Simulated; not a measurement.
# Levels of theory for the phonons of CsSe4Cl (built on the sites of a database entry of CsClO4)

Which level is worth its cost for the vibrations of CsSe4Cl (built on the sites of a database entry of CsClO4)?

Calculated with an electronic-structure code; DFT PBEsol, scalar-relativistic, plane waves, PAW, in the first sound run; inputs show where later runs differ.

This is a report of a sequence of runs, with most program output left out.

The structure was built from a prototype and need not be the compound's stable phase.

### 1. Set-up

The structure is cubic, space group F-43m (No. 216). The conventional cell has a = 8.613 Å, b = 8.613 Å, c = 8.613 Å, α = 90.00°, β = 90.00°, γ = 90.00°. Nearest to Cs lie 12 Se at 3.57 Å and 6 Cl at 4.31 Å. Nearest to Cl lie 4 Se at 1.89 Å and 6 Cs at 4.31 Å. Nearest to Se lie 1 Cl at 1.89 Å and 3 Cs at 3.57 Å. Farther neighbours and most contacts between anions are not listed.

### 2. Coarse relaxation

The start is far from rest, so a relaxation with loose tolerances brings it close first.

Contents of input.yaml:

```yaml
crystal:
  lattice:
    - [0.0, 4.3067, 4.3067]
    - [4.3067, 0.0, 4.3067]
    - [4.3067, 4.3067, 0.0]
  atoms:
    - { symbol: Cs, position: [0.5, 0.5, 0.5] }
    - { symbol: Cl, position: [0.0, 0.0, 0.0] }
    - { symbol: Se, position: [0.127, 0.127, 0.127] }
    - { symbol: Se, position: [0.619, 0.127, 0.127] }
    - { symbol: Se, position: [0.127, 0.127, 0.619] }
    - { symbol: Se, position: [0.127, 0.619, 0.127] }
kpoints:
  mp_grid: { grid: [4, 4, 4] }
hamiltonian:
  xc: pbesol
scf:
  occupations: { method: gaussian, width: 0.1 }
output:
  forces: true
  stress: true
  eigenvalues: true
relax:
  adjacent_minimum: "off"
  f_tol: 0.05
  max_steps: 80
  cell: { stress_tol: 0.5 }
```

Launch:

```console
$ dft run input.yaml --threads 8 --pin off --max-ram 14336MiB --backend cpu --events-out ev --progress --plain --runs-dir out
```

The job ended after 8.5 s (8 threads of Arm Neoverse V2, shared host; peak memory 0.75 GiB; 56 s of CPU time).

Step by step:

```
step  energy less that of the first step (eV)  largest force component (eV/Å)  pressure (GPa)  volume (Å³)
   1                                   0.0000                          4.9146           26.93       159.76
   2                                  -5.7166                          1.7805            9.26       184.24
   3                                  -7.3101                          0.7520            4.68       200.05
   4                                  -7.9194                          0.2120            1.19       222.34
   5                                  -7.9861                          0.0297            0.38       231.07
  6*                                  -8.0082                          0.0308            0.59       231.07
   7                                  -8.0194                          0.0685           -0.21       239.26
   8                                  -8.0217                          0.0000            0.00       238.09
  9*                                  -8.0220                          0.0000            0.00       238.09
```

Relaxation steps marked * repeat the geometry before them on a plane-wave basis chosen anew for their cell, so energy and pressure can jump there.

The run keeps the 24 symmetry operations that it works with, so distortions that break them were not tested.

```csv
cell as run,before,after,change
a (Å),6.091,6.957,+14.2 %
b (Å),6.091,6.957,+14.2 %
c (Å),6.091,6.957,+14.2 %
volume (Å³/atom),26.63,39.68,+49.0 %
```

The atoms that moved most (Å, as changes of fractional coordinates times the final cell):

```
atom      dx      dy      dz  length
 Se3   0.239   0.239   0.239   0.414
 Se4   0.239  -0.239  -0.239   0.414
 Se5  -0.239  -0.239   0.239   0.414
 Se6  -0.239   0.239  -0.239   0.414
```

The relaxed structure:

```xyz
6
Lattice="0.0000 4.9193 4.9193 4.9193 0.0000 4.9193 4.9193 4.9193 0.0000" Properties=species:S:1:pos:R:3 pbc="T T T"
Cs    4.9193    4.9193    4.9193
Cl    0.0000    0.0000    0.0000
Se    1.4884    1.4884    1.4884
Se    1.4884    3.4309    3.4309
Se    3.4309    3.4309    1.4884
Se    3.4309    1.4884    3.4309
```

Numbers from this step:

* pressure: -9.44e-5 GPa
* volume per atom: 39.68 Å³
* gap on the k-mesh: 0 eV

In this step the volume went from 26.63 to 39.68 Å³/atom.

### 3. Relaxation

Harmonic phonons are second derivatives at a point where the forces vanish, and they are wanted at zero stress, so atoms and cell are relaxed first.

Contents of input.yaml:

```yaml
crystal:
  lattice:
    - [0.0, 4.9192945774, 4.9192945774]
    - [4.9192945774, 0.0, 4.9192945774]
    - [4.9192945774, 4.9192945774, 0.0]
  atoms:
    - { symbol: Cs, position: [0.5, 0.5, 0.5] }
    - { symbol: Cl, position: [0.0, 0.0, 0.0] }
    - { symbol: Se, position: [0.1512827519, 0.1512827519, 0.1512827519] }
    - { symbol: Se, position: [0.5461517443, 0.1512827519, 0.1512827519] }
    - { symbol: Se, position: [0.1512827519, 0.1512827519, 0.5461517443] }
    - { symbol: Se, position: [0.1512827519, 0.5461517443, 0.1512827519] }
kpoints:
  mp_grid: { grid: [6, 6, 6] }
hamiltonian:
  xc: pbesol
scf:
  occupations: { method: gaussian, width: 0.1 }
output:
  forces: true
  stress: true
  eigenvalues: true
  write_density: true
  write_potential: true
  elf: true
  volumetric_format: npy
relax:
  adjacent_minimum: "off"
  f_tol: 0.005
  max_steps: 80
  cell: { stress_tol: 0.05 }
```

Elapsed: 4.4 s, on 8 threads; peak memory 0.87 GiB.

Little changed from the start: no atom moved by 0.005 Å and no cell edge by 0.1 %.

Numbers from this step:

* pressure: -0.01050 GPa

Electrostatic potential energy in the ac plane of the cell as run, not the conventional one, at fractional y = 0.151, with atoms of Se within 0.2 Å of it. With pseudopotentials it is smooth inside the atoms' cores, unlike the true potential.

Ten even steps from '_' (-16 eV) to '@' (8 eV), each cell a mean:
```
**%%%%%%####%%@@@@@@@@%%##%%%%%%##==--
++##@@@@@@@@@@@@@@@@@@@@@@@@@@@@%%**==
##%%@@@@@@@@@@@@@@@@@@@@@@@@@@@@@@%%##
%%%%@@@@@@@@@@@@@@@@@@@@@@@@@@@@@@@@%%
####%%@@@@@@@@@@@@@@@@@@@@@@@@@@@@@@%%
==::--**%%@@@@@@@@@@@@@@@@@@@@@@@@@@%%
..______==%%@@@@@@@@@@@@@@@@@@@@@@@@##
....==--..++@@@@@@@@@@@@@@@@@@@@@@@@%%
==..==++::..##@@@@@@@@@@@@@@@@@@@@@@@@
##::..--::__**@@@@@@@@@@@@@@@@@@@@@@@@
@@##::______++%%@@@@@@@@@@@@@@@@@@@@@@
@@%%##++--==##%%%%@@@@@@@@@@@@@@@@@@@@
##++**##########++**##@@@@@@@@@@@@@@%%
::____::**%%##==____..++%%@@@@@@@@@@##
....--....**##--__::::..==%%@@@@@@@@##
::..++==..::##++__--++--__**@@@@@@@@%%
++__--++--__**##::..====__--%%@@@@@@%%
%%==__....__++%%##::....__::##%%%%##%%
##%%++::..::##@@@@##==....==##%%##++**
```
Columns run along a (7.0 Å; values clipped at the 3rd and 97th percentile), rows up along c (7.0 Å). Atoms in or near the plane, at fractional coordinates: Se at (0.15, 0.15), Se at (0.55, 0.15), Se at (0.15, 0.55).

ELF in the ac plane of the cell as run, not the conventional one, at fractional y = 0.151, with atoms of Se within 0.2 Å of it. It is the smooth field of the valence electrons, not physical close to the nuclei.

Ten even steps from '_' (0.01) to '@' (0.85), each cell a mean:
```
%%++::==%%@@@@++::--##@@@@**::--##@@@@
@@##--..--**##++....--**##++::::**%%@@
%%##==....::--::______::--::..__::**##
====::..__________________________::--
------::..______________________..::::
********++==..__________________::++**
@@%%##%%@@%%++..________________--##@@
@@##==++@@@@%%==________________::**@@
@@%%==::##@@@@++..________________--##
##@@##==**@@%%++..________________..--
--**####**####==::....____________..::
++==++++++++++====++++==..______::++++
%%##**====--==++##%%@@%%++..____--##@@
@@@@%%**==----++##@@@@@@%%==____::**@@
@@%%**++**====++****##@@@@++..__..--%%
%%##--::++**==++##==::++%%**::......==
++##++--**%%**++####====##**--::==--::
--++####%%@@##==**@@%%##%%**--==####++
**--++%%@@@@%%++--##@@@@@@**--==%%@@%%
```
Columns run along a (7.0 Å), rows up along c (7.0 Å). Atoms in or near the plane, at fractional coordinates: Se at (0.15, 0.15), Se at (0.55, 0.15), Se at (0.15, 0.55).

Valence density in the ac plane of the cell as run, not the conventional one, at fractional y = 0.151, with atoms of Se within 0.2 Å of it. It is the smooth field of the valence electrons, not physical close to the nuclei.

Ten steps, logarithmic in the rise over the least value, from '0' (0 e/Å³) to '9' (30 e/Å³), each cell a mean:
```
2111111000011101122
2100000000000000122
1100000000000000011
1100000000000000001
1110000000000000000
1221000000000000001
2454210000000000001
3698420000000000001
2599731000000000000
1368731000000000000
0124421100000000000
1111211110000000000
1111111111100000001
2332111123321000001
3576311247742000001
2699621148984100001
1489731126995210001
1246531113564211111
1112321101232111122
```
Columns run along a (7.0 Å), rows up along c (7.0 Å). Atoms in or near the plane, at fractional coordinates: Se at (0.15, 0.15), Se at (0.55, 0.15), Se at (0.15, 0.55).

In this step the volume went from 39.68 to 39.68 Å³/atom.

### 4. Tight relaxation

Phonons need a cell at rest on their own settings, so the relaxation is repeated with tight tolerances on forces and stress on the k mesh and occupations of the first response run.

input.yaml, the sections that differ from step 3:

```yaml
scf:
  occupations: { method: methfessel_paxton, width: 0.2 }
output:
  forces: true
  stress: true
  eigenvalues: true
relax:
  adjacent_minimum: "off"
  f_tol: 0.001
  max_steps: 60
  cell: { stress_tol: 0.01 }
# crystal, kpoints, hamiltonian: as in step 3
```

Run time: 7.4 s. Hardware: 8 threads; peak memory 0.88 GiB.

Little changed from the start: no atom moved by 0.005 Å and no cell edge by 0.1 %.

This step gave:

- pressure: 0.002064 GPa
- volume per atom: 39.60 Å³

The largest force component left is 0.42 meV/Å and the pressure is 0.002 GPa, within the tolerances set. The cell now holds 39.60 Å³/atom.

### 5. Phonons at this level, cutoff 420 eV, spin none

Phonons at the base level, against which the other rungs are read.

Contents of input.yaml:

```yaml
crystal:
  lattice:
    - [0.0, 4.9159953099, 4.9159953099]
    - [4.9159953099, 0.0, 4.9159953099]
    - [4.9159953099, 4.9159953099, 0.0]
  atoms:
    - { symbol: Cs, position: [0.5, 0.5, 0.5] }
    - { symbol: Cl, position: [0.0, 0.0, 0.0] }
    - { symbol: Se, position: [0.1512066273, 0.1512066273, 0.1512066273] }
    - { symbol: Se, position: [0.5463801182, 0.1512066273, 0.1512066273] }
    - { symbol: Se, position: [0.1512066273, 0.1512066273, 0.5463801182] }
    - { symbol: Se, position: [0.1512066273, 0.5463801182, 0.1512066273] }
kpoints:
  mp_grid: { grid: [6, 6, 6] }
hamiltonian:
  xc: pbesol
scf:
  occupations: { method: methfessel_paxton, width: 0.2 }
output:
  eigenvalues: true
phonons:
  method: dfpt
```

Wall time 47 s (8 threads); peak memory 3 GiB; 6 min of CPU time.

Numbers from this step:

```yaml
sum_rule_residual_before_enforcement: 9.21e-5 eV/Å²
point_group: -43m
highest_optical_mode_at_the_zone_centre_no_lo_to_term: 229.6 cm⁻¹
lowest_optical_zone_centre_mode: -129.0 cm⁻¹
```

Patterns of degenerate modes are one choice out of their space. Modes at Γ, with each element's share of the kinetic energy (negative means imaginary):

```csv
mode,frequency (cm⁻¹),symmetry,Cs %,Cl %,Se %
1,-129.0,T2,1,1,99
2,-129.0,T2,1,1,99
3,-129.0,T2,1,1,99
4,-110.7,E,0,0,100
5,-110.7,E,0,0,100
6,0.0,acoustic,27,7,65
7,0.0,acoustic,27,7,65
8,0.0,acoustic,27,7,65
9,30.0,T2,72,3,25
10,30.0,T2,72,3,25
11,30.0,T2,72,3,25
12,44.1,T1,0,0,100
13,44.1,T1,0,0,100
14,44.1,T1,0,0,100
15,149.2,T2,0,89,11
16,149.2,T2,0,89,11
17,149.2,T2,0,89,11
18,229.6,A1,0,0,100
```

Displacements in mode 2 (-129.0 cm⁻¹), the largest set to 1:
```
Cs1  0.16  0.02  0.00
Cl2 -0.33 -0.03  0.01
Se3  0.03  0.88  1.00
Se4 -0.09 -0.94 -0.82
Se5  0.08  0.94 -1.00
Se6 -0.14 -0.89  0.83
```

Displacements in mode 5 (-110.7 cm⁻¹), the largest set to 1:
```
Cs1  0.00  0.00  0.00
Cl2  0.00  0.00  0.00
Se3 -0.09 -0.91  1.00
Se4 -0.09  0.91 -1.00
Se5  0.09  0.91  1.00
Se6  0.09 -0.91 -1.00
```

Acoustic zeros apart, the lowest mode solved is imaginary, 129.0i cm⁻¹, so the energy falls along it.

### 6. Relaxation at the next level, cutoff 420 eV, spin none

LDA is the simplest rung. It overbinds, so a smaller cell is to be expected. The cell is relaxed at this level first, starting from the base cell; the level goes from PBEsol, PAW to LDA, PAW.

This step: DFT LDA, scalar-relativistic, plane waves, PAW.

input.yaml: that of step 5 with these lines changed.

```diff
@@ -15,3 +15,3 @@
 hamiltonian:
-  xc: pbesol
+  xc: lda
 scf:
@@ -19,4 +19,9 @@
 output:
+  forces: true
+  stress: true
   eigenvalues: true
-phonons:
-  method: dfpt
+relax:
+  adjacent_minimum: "off"
+  f_tol: 0.001
+  max_steps: 60
+  cell: { stress_tol: 0.01 }
```

The job ended after 9.3 s (8 threads; peak memory 0.85 GiB).

The steps of the relaxation:

```
step  energy less that of the first step (eV)  largest force component (eV/Å)  pressure (GPa)  volume (Å³)
   1                                   0.0000                          0.0014           -0.94       237.61
   2                                  -0.0264                          0.0844           -0.22       230.71
   3                                  -0.0317                          0.0596            0.05       225.70
   4                                  -0.0335                          0.0003           -0.01       227.11
  5*                                  -0.0326                          0.0003           -0.01       227.11
```

Relaxation steps marked * repeat the geometry before them on a plane-wave basis chosen anew for their cell, so energy and pressure can jump there.

The run keeps the 24 symmetry operations that it works with, so distortions that break them were not tested.

```
conventional cell, symmetrised  before  after  change
                         a (Å)   9.832  9.685  -1.5 %
                         b (Å)   9.832  9.685  -1.5 %
                         c (Å)   9.832  9.685  -1.5 %
              volume (Å³/atom)   39.60  37.85  -4.4 %
```

The atoms that moved most (Å, as changes of fractional coordinates times the final cell):

```csv
atom,dx,dy,dz,length
Se3,-0.009,-0.009,-0.009,0.015
Se4,-0.009,0.009,0.009,0.015
Se5,0.009,0.009,-0.009,0.015
Se6,0.009,-0.009,0.009,0.015
```

Final coordinates:

```xyz
6
Lattice="0.0000 4.8425 4.8425 4.8425 0.0000 4.8425 4.8425 4.8425 0.0000" Properties=species:S:1:pos:R:3 pbc="T T T"
Cs    4.8425    4.8425    4.8425
Cl    0.0000    0.0000    0.0000
Se    1.4555    1.4555    1.4555
Se    1.4555    3.3869    3.3869
Se    3.3869    3.3869    1.4555
Se    3.3869    1.4555    3.3869
```

This step gave:

```yaml
pressure: -0.006667 GPa
volume_per_atom: 37.85 Å³
```

The volume is 37.85 Å³/atom, -4.4 % against the base level.

The cell shrank by 4.4 % in volume. From the first step to the last the energy fell by 0.033 eV, across changes of basis, and the largest move was 0.015 Å (Se3 and 3 other atoms alike).

### 7. Phonons at this level, cutoff 420 eV, spin none (run 2)

Phonons at this level's own cell.

Contents of input.yaml:

```yaml
crystal:
  lattice:
    - [0.0, 4.8424808725, 4.8424808725]
    - [4.8424808725, 0.0, 4.8424808725]
    - [4.8424808725, 4.8424808725, 0.0]
  atoms:
    - { symbol: Cs, position: [0.5, 0.5, 0.5] }
    - { symbol: Cl, position: [0.0, 0.0, 0.0] }
    - { symbol: Se, position: [0.1502894414, 0.1502894414, 0.1502894414] }
    - { symbol: Se, position: [0.5491316758, 0.1502894414, 0.1502894414] }
    - { symbol: Se, position: [0.1502894414, 0.1502894414, 0.5491316758] }
    - { symbol: Se, position: [0.1502894414, 0.5491316758, 0.1502894414] }
kpoints:
  mp_grid: { grid: [6, 6, 6] }
hamiltonian:
  xc: lda
scf:
  occupations: { method: methfessel_paxton, width: 0.2 }
output:
  eigenvalues: true
phonons:
  method: dfpt
```

Elapsed: 44 s, on 8 threads; peak memory 2.8 GiB.

Patterns of degenerate modes are one choice out of their space. Modes at Γ, with each element's share of the kinetic energy (negative means imaginary):

```csv
mode,frequency (cm⁻¹),symmetry,Cs %,Cl %,Se %
1,-121.3,T2,1,0,99
2,-121.3,T2,1,0,99
3,-121.3,T2,1,0,99
4,-99.8,E,0,0,100
5,-99.8,E,0,0,100
6,0.0,acoustic,27,7,65
7,0.0,acoustic,27,7,65
8,0.0,acoustic,27,7,65
9,33.6,T2,72,3,25
10,33.6,T2,72,3,25
11,33.6,T2,72,3,25
12,39.9,T1,0,0,100
13,39.9,T1,0,0,100
14,39.9,T1,0,0,100
15,166.2,T2,0,89,11
16,166.2,T2,0,89,11
17,166.2,T2,0,89,11
18,236.2,A1,0,0,100
```

Displacements in mode 1 (-121.3 cm⁻¹), the largest set to 1:
```
Cs1  0.15  0.00  0.03
Cl2 -0.18  0.01 -0.03
Se3  0.09  1.00  0.81
Se4 -0.18 -0.68 -0.87
Se5 -0.23  0.68 -0.82
Se6  0.14 -1.00  0.85
```

Displacements in mode 18 (236.2 cm⁻¹), the largest set to 1:
```
Cs1  0.00  0.00  0.00
Cl2  0.00  0.00  0.00
Se3  1.00  1.00  1.00
Se4  1.00 -1.00 -1.00
Se5 -1.00 -1.00  1.00
Se6 -1.00  1.00 -1.00
```

The highest optical mode at the zone centre (no LO-TO term) is 236.2 cm⁻¹, +6.6 cm⁻¹ against the base run, at a volume -4.4 % from the base. Acoustic zeros apart, the lowest mode solved is imaginary, 121.3i cm⁻¹, so the energy falls along it.

### 8. Relaxation at the next level, cutoff 420 eV, spin none (run 2)

PBE is the common GGA; it tends to give cells a little large. The cell is relaxed at this level first, starting from the base cell; the level goes from PBEsol, PAW to PBE, PAW.

This step: DFT PBE, scalar-relativistic, plane waves, PAW.

Contents of input.yaml:

```yaml
crystal:
  lattice:
    - [0.0, 4.9159953099, 4.9159953099]
    - [4.9159953099, 0.0, 4.9159953099]
    - [4.9159953099, 4.9159953099, 0.0]
  atoms:
    - { symbol: Cs, position: [0.5, 0.5, 0.5] }
    - { symbol: Cl, position: [0.0, 0.0, 0.0] }
    - { symbol: Se, position: [0.1512066273, 0.1512066273, 0.1512066273] }
    - { symbol: Se, position: [0.5463801182, 0.1512066273, 0.1512066273] }
    - { symbol: Se, position: [0.1512066273, 0.1512066273, 0.5463801182] }
    - { symbol: Se, position: [0.1512066273, 0.5463801182, 0.1512066273] }
kpoints:
  mp_grid: { grid: [6, 6, 6] }
hamiltonian:
  xc: pbe
scf:
  occupations: { method: methfessel_paxton, width: 0.2 }
output:
  forces: true
  stress: true
  eigenvalues: true
relax:
  adjacent_minimum: "off"
  f_tol: 0.001
  max_steps: 60
  cell: { stress_tol: 0.01 }
```

Elapsed: 10 s, on 8 threads; peak memory 0.91 GiB.

The steps of the relaxation:

```
step  energy less that of the first step (eV)  largest force component (eV/Å)  pressure (GPa)  volume (Å³)
   1                                   0.0000                          0.0548            1.46       237.61
   2                                  -0.0539                          0.1326            0.25       248.49
   3                                  -0.0702                          0.0480            0.04       256.11
   4                                  -0.0713                          0.0000            0.00       255.50
  5*                                  -0.0717                          0.0001            0.00       255.50
```

Relaxation steps marked * repeat the geometry before them on a plane-wave basis chosen anew for their cell, so energy and pressure can jump there.

Forces are held to the 24 operations that the run works with; a distortion that breaks them can't arise in this run.

```csv
"conventional cell, symmetrised",before,after,change
a (Å),9.832,10.073,+2.4 %
b (Å),9.832,10.073,+2.4 %
c (Å),9.832,10.073,+2.4 %
volume (Å³/atom),39.60,42.58,+7.5 %
```

The atoms that moved most (Å, as changes of fractional coordinates times the final cell):

```
atom      dx      dy      dz  length
 Se4   0.012  -0.012  -0.012   0.021
 Se5  -0.012  -0.012   0.012   0.021
 Se6  -0.012   0.012  -0.012   0.021
 Se3   0.012   0.012   0.012   0.021
```

The relaxed structure:

```xyz
6
Lattice="0.0000 5.0364 5.0364 5.0364 0.0000 5.0364 5.0364 5.0364 0.0000" Properties=species:S:1:pos:R:3 pbc="T T T"
Cs    5.0364    5.0364    5.0364
Cl    0.0000    0.0000    0.0000
Se    1.5350    1.5350    1.5350
Se    1.5350    3.5014    3.5014
Se    3.5014    3.5014    1.5350
Se    3.5014    1.5350    3.5014
```

The volume is 42.58 Å³/atom, +7.5 % against the base level.

(Continued in part 2 of 2.)

[Logs are printed without paths, hosts, clocks, repeated set-up lines and the standing remarks that a program may print on its own settings, such as how far it seeks lower states.]

[Hosts, paths, dates, database ids (printed as entryN), source tags and the programs' standing remarks are cut or masked in the printed files.]
